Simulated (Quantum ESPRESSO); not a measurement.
# Magnetic state of Cr2O3 (Eskolaite) from several starts, part 2 of 3

Does Cr2O3 (Eskolaite) prefer parallel or opposed moments, or none?

Quantum ESPRESSO 7.5; PBE with U = 3.5 eV on Cr d (ortho-atomic projectors); plane waves with GBRV 1.5 PBE potentials, no spin-orbit coupling.

So far, absolute magnetization (μB): step 2 (start 1: ferro ++++) 12.6.

### 3. Run 2 (antiferro +−−+)

pw.in

```
&CONTROL
  calculation = 'scf'
  prefix = 'pwscf'
  outdir = './tmp'
  pseudo_dir = './pseudo'
  disk_io = 'nowf'
/
&SYSTEM
  ibrav = 0
  celldm(1) = 8
  nat = 10
  ntyp = 3
  ecutwfc = 40
  ecutrho = 280
  nbnd = 60
  occupations = 'smearing'
  smearing = 'fd'
  degauss = 0.00367493
  nspin = 2
  starting_magnetization(1) = 0.2143
  starting_magnetization(2) = -0.2143
  starting_magnetization(3) = 0
/
&ELECTRONS
  conv_thr = 2d-08
  electron_maxstep = 150
  mixing_beta = 0.3
/
ATOMIC_SPECIES
Cr1    51.9961 cr_pbe_v1.5.uspp.F.UPF
Cr2    51.9961 cr_pbe_v1.5.uspp.F.UPF
O      15.9990 o_pbe_v1.2.uspp.F.UPF
CELL_PARAMETERS alat
   0.5854607749856    0.3380159360411    1.0702385168308
  -0.5854607749856    0.3380159360411    1.0702385168308
   0.0000000000000   -0.6760318720822    1.0702385168308
ATOMIC_POSITIONS crystal
Cr1     0.3474800000    0.3474800000    0.3474800000
Cr2     0.1525200000    0.1525200000    0.1525200000
Cr2     0.6525200000    0.6525200000    0.6525200000
Cr1     0.8474800000    0.8474800000    0.8474800000
O       0.5558000000    0.9442000000    0.2500000000
O       0.2500000000    0.5558000000    0.9442000000
O       0.9442000000    0.2500000000    0.5558000000
O       0.4442000000    0.0558000000    0.7500000000
O       0.7500000000    0.4442000000    0.0558000000
O       0.0558000000    0.7500000000    0.4442000000
K_POINTS automatic
6 6 6 0 0 0
HUBBARD {ortho-atomic}
U Cr1-3d 3.5000
U Cr2-3d 3.5000
```

On the command line:

```console
$ OMP_NUM_THREADS=1 mpirun -n 4 pw.x -nk 4 -in pw.in > pw.out
```

What it wrote:

```text
[banner, memory and clock lines left out]
Program PWSCF v.7.5 starts

     Message from routine setup:
     using ibrav=0 with symmetry is DISCOURAGED, use correct ibrav instead

     bravais-lattice index     =            0
     lattice parameter (alat)  =       8.0000  a.u.
     unit-cell volume          =     650.6340 (a.u.)^3
     number of atoms/cell      =           10
     number of atomic types    =            3
     number of electrons       =        92.00
     number of Kohn-Sham states=           60
     kinetic-energy cutoff     =      40.0000  Ry
     charge density cutoff     =     280.0000  Ry
     scf convergence threshold =      2.0E-08
     mixing beta               =       0.3000
     number of iterations used =            8  plain     mixing
     Exchange-correlation= SLA  PW   PBE  PBE
                           (   1   4   3   4   0   0   0)
     Hubbard projectors: ortho-atomic
     Hubbard parameters of DFT+U (Dudarev formulation) in eV:
     U(Cr1-3d) =  3.5000
     U(Cr2-3d) =  3.5000

     Internal variables: lda_plus_u =T, lda_plus_u_kind = 0

     Internal variables: orbital_resolved =F, hub_pot_fix =F, apply_U = F

     celldm(1)=   8.000000  celldm(2)=   0.000000  celldm(3)=   0.000000
     celldm(4)=   0.000000  celldm(5)=   0.000000  celldm(6)=   0.000000

     crystal axes: (cart. coord. in units of alat)
               a(1) = (   0.585461   0.338016   1.070239 )
               a(2) = (  -0.585461   0.338016   1.070239 )
               a(3) = (   0.000000  -0.676032   1.070239 )

     reciprocal axes: (cart. coord. in units 2 pi/alat)
               b(1) = (  0.854028  0.493073  0.311457 )
               b(2) = ( -0.854028  0.493073  0.311457 )
               b(3) = (  0.000000 -0.986147  0.311457 )

     PseudoPot. # 1 for Cr read from file:
     cr_pbe_v1.5.uspp.F.UPF
     Pseudo is Ultrasoft + core correction, Zval = 14.0

     PseudoPot. # 2 for Cr read from file:
     cr_pbe_v1.5.uspp.F.UPF
     Pseudo is Ultrasoft + core correction, Zval = 14.0

     PseudoPot. # 3 for O  read from file:
     o_pbe_v1.2.uspp.F.UPF
     Pseudo is Ultrasoft + core correction, Zval =  6.0

     atomic species   valence    mass     pseudopotential
     Cr1              14.00    51.99610     Cr( 1.00)
     Cr2              14.00    51.99610     Cr( 1.00)
     O                 6.00    15.99900     O ( 1.00)

     Starting magnetic structure
     atomic species   magnetization
     Cr1             0.214
     Cr2            -0.214
     O               0.000

      6 Sym. Ops. (no inversion) found ( 3 have fractional translation)

   Cartesian axes

     site n.     atom                  positions (alat units)
         1        Cr1    tau(   1) = (  -0.0000000  -0.0000000   1.1156594  )
         2        Cr2    tau(   2) = (   0.0000000  -0.0000000   0.4896983  )
         3        Cr2    tau(   3) = (   0.0000000  -0.0000000   2.0950561  )
         4        Cr1    tau(   4) = (  -0.0000000   0.0000000   2.7210172  )
         5        O      tau(   5) = (  -0.2273930   0.3380159   1.8729174  )
         6        O      tau(   6) = (  -0.1790339  -0.3659361   1.8729174  )
         7        O      tau(   7) = (   0.4064269   0.0279201   1.8729174  )
         8        O      tau(   8) = (   0.2273930  -0.3380159   1.3377981  )
         9        O      tau(   9) = (   0.1790339   0.3659361   1.3377981  )
        10        O      tau(  10) = (  -0.4064269  -0.0279201   1.3377981  )

     number of k points=    32  Fermi-Dirac smearing, width (Ry)=  0.0037
                       cart. coord. in units 2pi/alat
        k(    1) = (   0.0000000   0.0000000   0.0000000), wk =   0.0046296
        k(    2) = (   0.0000000  -0.1643578   0.0519095), wk =   0.0277778
        k(    3) = (   0.0000000  -0.3287156   0.1038190), wk =   0.0277778
        k(    4) = (  -0.0000000   0.4930734  -0.1557285), wk =   0.0138889
        k(    5) = (  -0.1423380  -0.0821789   0.1038190), wk =   0.0277778
        [... 27 further k-points ...]

     Dense  grid:    51357 G-vectors     FFT dimensions: (  54,  54,  54)

     Smooth grid:    22277 G-vectors     FFT dimensions: (  48,  48,  48)

     Check: negative core charge=   -0.000008
     Generating pointlists ...
     new r_m :   0.1914 (alat units)  1.5312 (a.u.) for type    1
     new r_m :   0.1914 (alat units)  1.5312 (a.u.) for type    2
     new r_m :   0.1914 (alat units)  1.5312 (a.u.) for type    3

     Initial potential from superposition of free atoms

     starting charge      87.9999, renormalised to      92.0000

     negative rho (up, down):  1.177E-03 1.177E-03

     STARTING HUBBARD OCCUPATIONS:

     =================== HUBBARD OCCUPATIONS ===================
     ------------------------ ATOM    1 ------------------------
     Tr[ns(  1)] (up, down, total) =   3.40000  0.00000  3.40000
     Atomic magnetic moment for atom   1 =   3.40000
     [... lines left out ...]
     ------------------------ ATOM    2 ------------------------
     Tr[ns(  2)] (up, down, total) =   0.00000  3.40000  3.40000
     Atomic magnetic moment for atom   2 =  -3.40000
     [... lines left out ...]
     ------------------------ ATOM    3 ------------------------
     Tr[ns(  3)] (up, down, total) =   0.00000  3.40000  3.40000
     Atomic magnetic moment for atom   3 =  -3.40000
     [... lines left out ...]
     ------------------------ ATOM    4 ------------------------
     Tr[ns(  4)] (up, down, total) =   3.40000  0.00000  3.40000
     Atomic magnetic moment for atom   4 =   3.40000
     [... lines left out ...]
     Number of occupied Hubbard levels =   13.6000

     Atomic wfc used for Hubbard projectors are orthogonalized

     Starting wfcs are   64 randomized atomic wfcs

     Self-consistent Calculation

     iteration #  1     ecut=    40.00 Ry     beta= 0.30
     Davidson diagonalization with overlap
     ethr =  1.00E-02,  avg # of iterations =  3.3

     =================== HUBBARD OCCUPATIONS ===================
     ------------------------ ATOM    1 ------------------------
     Tr[ns(  1)] (up, down, total) =   3.21260  0.35688  3.56948
     Atomic magnetic moment for atom   1 =   2.85572
     [... lines left out ...]
     ------------------------ ATOM    2 ------------------------
     Tr[ns(  2)] (up, down, total) =   0.35688  3.21279  3.56967
     Atomic magnetic moment for atom   2 =  -2.85591
     [... lines left out ...]
     ------------------------ ATOM    3 ------------------------
     Tr[ns(  3)] (up, down, total) =   0.35688  3.21279  3.56967
     Atomic magnetic moment for atom   3 =  -2.85591
     [... lines left out ...]
     ------------------------ ATOM    4 ------------------------
     Tr[ns(  4)] (up, down, total) =   3.21260  0.35688  3.56948
     Atomic magnetic moment for atom   4 =   2.85572
     [... lines left out ...]
     Number of occupied Hubbard levels =   14.2783

     negative rho (up, down):  2.967E-03 2.967E-03

     total energy              =    -895.03590900 Ry
     estimated scf accuracy    <       3.91982569 Ry

     total magnetization       =     0.00 Bohr mag/cell
     absolute magnetization    =    11.60 Bohr mag/cell

     iteration #  2     ecut=    40.00 Ry     beta= 0.30
     Davidson diagonalization with overlap
     ethr =  4.26E-03,  avg # of iterations =  2.3

     negative rho (up, down):  4.568E-03 4.568E-03

     total energy              =    -895.72477402 Ry
     estimated scf accuracy    <       0.23383022 Ry

     total magnetization       =     0.00 Bohr mag/cell
     absolute magnetization    =    12.35 Bohr mag/cell

     [... further iterations left out ...]

     iteration # 12     ecut=    40.00 Ry     beta= 0.30
     Davidson diagonalization with overlap
     ethr =  5.00E-10,  avg # of iterations =  1.0

     negative rho (up, down):  8.270E-03 8.270E-03

     total energy              =    -895.81297837 Ry
     estimated scf accuracy    <       0.00000013 Ry

     total magnetization       =     0.00 Bohr mag/cell
     absolute magnetization    =    12.38 Bohr mag/cell

     iteration # 13     ecut=    40.00 Ry     beta= 0.30
     Davidson diagonalization with overlap
     ethr =  1.40E-10,  avg # of iterations =  2.0

     negative rho (up, down):  8.270E-03 8.270E-03

     Magnetic moment per site  (integrated on atomic sphere of radius R)
     atom   1 (R=0.191)  charge= 10.8407  magn=  2.4315
     atom   2 (R=0.191)  charge= 10.8407  magn= -2.4315
     atom   3 (R=0.191)  charge= 10.8407  magn= -2.4315
     atom   4 (R=0.191)  charge= 10.8407  magn=  2.4315
     atom   5 (R=0.191)  charge=  5.4947  magn= -0.0000
     atom   6 (R=0.191)  charge=  5.4947  magn= -0.0000
     atom   7 (R=0.191)  charge=  5.4947  magn= -0.0000
     atom   8 (R=0.191)  charge=  5.4947  magn= -0.0000
     atom   9 (R=0.191)  charge=  5.4947  magn= -0.0000
     atom  10 (R=0.191)  charge=  5.4947  magn= -0.0000

     End of self-consistent calculation

     =================== HUBBARD OCCUPATIONS ===================
     ------------------------ ATOM    1 ------------------------
     Tr[ns(  1)] (up, down, total) =   3.55513  0.58380  4.13893
     Atomic magnetic moment for atom   1 =   2.97133
     [... lines left out ...]
     ------------------------ ATOM    2 ------------------------
     Tr[ns(  2)] (up, down, total) =   0.58380  3.55513  4.13893
     Atomic magnetic moment for atom   2 =  -2.97133
     [... lines left out ...]
     ------------------------ ATOM    3 ------------------------
     Tr[ns(  3)] (up, down, total) =   0.58380  3.55513  4.13893
     Atomic magnetic moment for atom   3 =  -2.97133
     [... lines left out ...]
     ------------------------ ATOM    4 ------------------------
     Tr[ns(  4)] (up, down, total) =   3.55513  0.58380  4.13893
     Atomic magnetic moment for atom   4 =   2.97133
     [... lines left out ...]
     Number of occupied Hubbard levels =   16.5557

     [... lines left out ...]
     the Fermi energy is    12.8953 ev

!    total energy              =    -895.81297883 Ry
     estimated scf accuracy    <       0.00000001 Ry
     smearing contrib. (-TS)   =      -0.00000000 Ry
     internal energy E=F+TS    =    -895.81297883 Ry

     The total energy is F=E-TS. E is the sum of the following terms:
     one-electron contribution =    -365.66799124 Ry
     hartree contribution      =     232.56608674 Ry
     xc contribution           =    -134.44201514 Ry
     ewald contribution        =    -628.76144723 Ry
     Hubbard energy            =       0.49238804 Ry

     total magnetization       =     0.00 Bohr mag/cell
     absolute magnetization    =    12.38 Bohr mag/cell

     convergence has been achieved in  13 iterations
```

The job ended after 75 s (4 MPI ranks of Intel Xeon Platinum 8488C (Sapphire Rapids), shared host; peak memory 0.74 GiB).

Spin moment in the atom's sphere by atom:

```
atom  spin moment in the atom's sphere (μB)
 Cr1                                   2.43
 Cr2                                  -2.43
 Cr3                                  -2.43
 Cr4                                   2.43
  O5                                   0.00
  O6                                   0.00
  O7                                   0.00
  O8                                   0.00
  O9                                   0.00
 O10                                   0.00
```

Read from the output:

| Item | Value |
| --- | --- |
| smearing term TS | 8.85e-14 eV |
| magnetization | 0 μB |
| absolute magnetization | 12.38 μB |
| final state | antiferromagnetic |

Spin density in the ac plane of the conventional cell at fractional y = 0.000, with atoms of Cr and O within 0.2 Å of it.

Values in e/Å³, 24 rows by 14 columns, each cell a mean:
```
 0.0  0.0  0.0  0.0  0.0  0.0  0.0  0.0  0.0  0.0  0.0  0.0  0.0  0.0
 0.1  0.1  0.0  0.0  0.0  0.0  0.0  0.0  0.0  0.1  0.0  0.0  0.0  0.1
 1.7  0.7  0.2  0.1  0.0  0.0  0.0  0.0  0.1 -0.1 -0.1  0.0  0.1  0.7
 3.4  1.7  0.4  0.1  0.0  0.0  0.0  0.0  0.0  0.0  0.0  0.1  0.8  2.8
 1.5  0.2  0.0  0.0  0.0  0.0  0.0  0.0  0.0  0.0  0.0  0.1  0.4  1.3
 0.1  0.0  0.0 -0.1  0.0  0.1  0.0  0.0  0.0  0.0  0.0  0.0  0.0  0.1
-0.3 -0.1  0.0  0.1  0.0 -0.1  0.0  0.0  0.0  0.0  0.0  0.0 -0.1 -0.2
-2.4 -0.4 -0.1  0.0  0.0  0.0  0.0  0.0  0.0  0.0  0.0 -0.1 -0.7 -2.1
-3.4 -1.9 -0.4 -0.1  0.0  0.0  0.0  0.0  0.0  0.0  0.0 -0.1 -0.5 -2.1
-0.7 -0.3 -0.1  0.0  0.0  0.0  0.0  0.0 -0.1  0.0  0.1  0.0 -0.1 -0.5
-0.1  0.0  0.0  0.0  0.0  0.0  0.0  0.0  0.0 -0.1  0.0  0.0  0.0  0.0
 0.0  0.0  0.0  0.0  0.0  0.0  0.0  0.0  0.0  0.0  0.0  0.0  0.0  0.0
 0.0  0.0  0.0  0.0  0.0  0.0  0.0  0.0  0.0  0.0  0.0  0.0  0.0  0.0
 0.1  0.1  0.0  0.0  0.0  0.1  0.0  0.0  0.0  0.0  0.0  0.0  0.0  0.1
 1.4  0.2  0.0  0.0 -0.1  0.0  0.0  0.0  0.0  0.0  0.0  0.1  0.4  1.2
 3.3  1.7  0.3  0.1  0.0  0.0  0.0  0.0  0.0  0.0  0.0  0.2  0.9  2.9
 1.7  0.7  0.2  0.0  0.0  0.0  0.0  0.0  0.0  0.0  0.0  0.0  0.1  0.8
 0.1  0.1  0.0  0.0  0.0  0.0  0.0  0.0  0.0  0.1 -0.1  0.0  0.0  0.1
-0.3 -0.1  0.0  0.0  0.0  0.0  0.0  0.0  0.0 -0.1  0.1  0.0  0.0 -0.2
-2.8 -1.4 -0.3 -0.1  0.0  0.0  0.0  0.0  0.0  0.0  0.0 -0.1 -0.2 -1.1
-3.3 -1.0 -0.2  0.0  0.0  0.0  0.0  0.0  0.0  0.0  0.0 -0.2 -1.0 -2.8
-0.8 -0.2  0.0  0.1  0.1  0.0  0.0  0.0  0.0  0.0  0.0 -0.1 -0.2 -0.5
-0.1  0.0  0.0  0.0  0.0  0.0  0.0  0.0  0.0  0.0  0.0  0.0  0.0  0.0
 0.0  0.0  0.0  0.0  0.0  0.0  0.0  0.0  0.0  0.0  0.0  0.0  0.0  0.0
```
Columns run along a (5.0 Å), rows up along c (13.6 Å), edges of the conventional cell, whose origin can differ from the input's. Atoms in or near the plane, at fractional coordinates: Cr at (0.00, 0.85), Cr at (0.00, 0.65), Cr at (0.00, 0.15), Cr at (0.00, 0.35), O at (0.31, 0.75), O at (0.33, 0.42), O at (0.36, 0.08), O at (0.69, 0.25), O at (0.67, 0.58), O at (0.64, 0.92).

Valence density in the ac plane of the conventional cell at fractional y = 0.000, with atoms of Cr and O within 0.2 Å of it. It is the smooth field of the valence electrons, not physical close to the nuclei.

Ten even steps from '0' (0 e/Å³) to '9' (13 e/Å³), each cell a mean:
```
00000000000000
00000000342000
41000000232003
86000000000029
41000000000003
00034300000000
00023200000000
63000000000016
76000000000028
10000000342001
00000000231000
00000000000000
00000000000000
00013410000000
41012310000003
76000000000029
42000000000003
00000000144100
00000000133100
73000000000015
85000000000029
10013410000001
00012310000000
00000000000000
```
Columns run along a (5.0 Å), rows up along c (13.6 Å), edges of the conventional cell, whose origin can differ from the input's. Atoms in or near the plane, at fractional coordinates: Cr at (0.00, 0.85), Cr at (0.00, 0.65), Cr at (0.00, 0.15), Cr at (0.00, 0.35), O at (0.31, 0.75), O at (0.33, 0.42), O at (0.36, 0.08), O at (0.69, 0.25), O at (0.67, 0.58), O at (0.64, 0.92).

### 4. Start 3: antiferro ++−−

pw.in: that of step 3 with these lines changed.

```diff
@@ -38,5 +38,5 @@
 Cr1     0.3474800000    0.3474800000    0.3474800000
-Cr2     0.1525200000    0.1525200000    0.1525200000
+Cr1     0.1525200000    0.1525200000    0.1525200000
 Cr2     0.6525200000    0.6525200000    0.6525200000
-Cr1     0.8474800000    0.8474800000    0.8474800000
+Cr2     0.8474800000    0.8474800000    0.8474800000
 O       0.5558000000    0.9442000000    0.2500000000
```

What it wrote:

```text
     [... lines left out ...]
Program PWSCF v.7.5 starts
     [... lines left out ...]
     number of atoms/cell      =           10
     [... lines left out ...]
     number of electrons       =        92.00
     number of Kohn-Sham states=           60
     kinetic-energy cutoff     =      40.0000  Ry
     charge density cutoff     =     280.0000  Ry
     scf convergence threshold =      2.0E-08
     [... lines left out ...]
      6 Sym. Ops. (no inversion) found ( 3 have fractional translation)
     [... lines left out ...]
     number of k points=    32  Fermi-Dirac smearing, width (Ry)=  0.0037
     [... lines left out ...]
     iteration # 14     ecut=    40.00 Ry     beta= 0.30
     [... lines left out ...]
     Magnetic moment per site  (integrated on atomic sphere of radius R)
     atom   1 (R=0.191)  charge= 10.8419  magn=  2.4287
     atom   2 (R=0.191)  charge= 10.8419  magn=  2.4287
     atom   3 (R=0.191)  charge= 10.8419  magn= -2.4287
     atom   4 (R=0.191)  charge= 10.8419  magn= -2.4287
     atom   5 (R=0.191)  charge=  5.4949  magn= -0.0111
     atom   6 (R=0.191)  charge=  5.4949  magn= -0.0111
     atom   7 (R=0.191)  charge=  5.4949  magn= -0.0111
     atom   8 (R=0.191)  charge=  5.4949  magn=  0.0111
     atom   9 (R=0.191)  charge=  5.4949  magn=  0.0111
     atom  10 (R=0.191)  charge=  5.4949  magn=  0.0111
     [... lines left out ...]
     Tr[ns(  1)] (up, down, total) =   3.55118  0.58662  4.13780
     [... lines left out ...]
     Tr[ns(  2)] (up, down, total) =   3.55118  0.58662  4.13780
     [... lines left out ...]
     Tr[ns(  3)] (up, down, total) =   0.58662  3.55118  4.13780
     [... lines left out ...]
     Tr[ns(  4)] (up, down, total) =   0.58662  3.55118  4.13780
     [... lines left out ...]
     the Fermi energy is    13.1782 ev
!    total energy              =    -895.80338919 Ry
     estimated scf accuracy    <          3.5E-09 Ry
     smearing contrib. (-TS)   =      -0.00000000 Ry
     [... lines left out ...]
     total magnetization       =     0.00 Bohr mag/cell
     absolute magnetization    =    12.29 Bohr mag/cell
     convergence has been achieved in  14 iterations
```

It took 79 s on 4 MPI ranks; peak memory 0.81 GiB; 5.2 min of CPU time.

Spin moment in the atom's sphere by atom:

```
atom  spin moment in the atom's sphere (μB)
 Cr1                                   2.43
 Cr2                                   2.43
 Cr3                                  -2.43
 Cr4                                  -2.43
  O5                                  -0.01
  O6                                  -0.01
  O7                                  -0.01
  O8                                   0.01
  O9                                   0.01
 O10                                   0.01
```

Read from the output:

| Item | Value |
| --- | --- |
| smearing term TS | 1.06e-12 eV |
| magnetization | 0 μB |
| absolute magnetization | 12.29 μB |
| final state | antiferromagnetic |

[end of part 2 of 3]

[Logs and program files are shortened in this print: banners, set-up blocks, solver, clock and traceback lines can be left out without a mark of their own.]

[Logs are printed without paths, hosts, clocks, repeated set-up lines and the standing remarks that a program may print on its own settings, such as how far it seeks lower states.]

[Hosts, paths, dates, database ids (printed as entryN), source tags and the programs' standing remarks are cut or masked in the printed files.]

[Where a cell is said to come from a database of computed structures, the database is the Materials Project.]
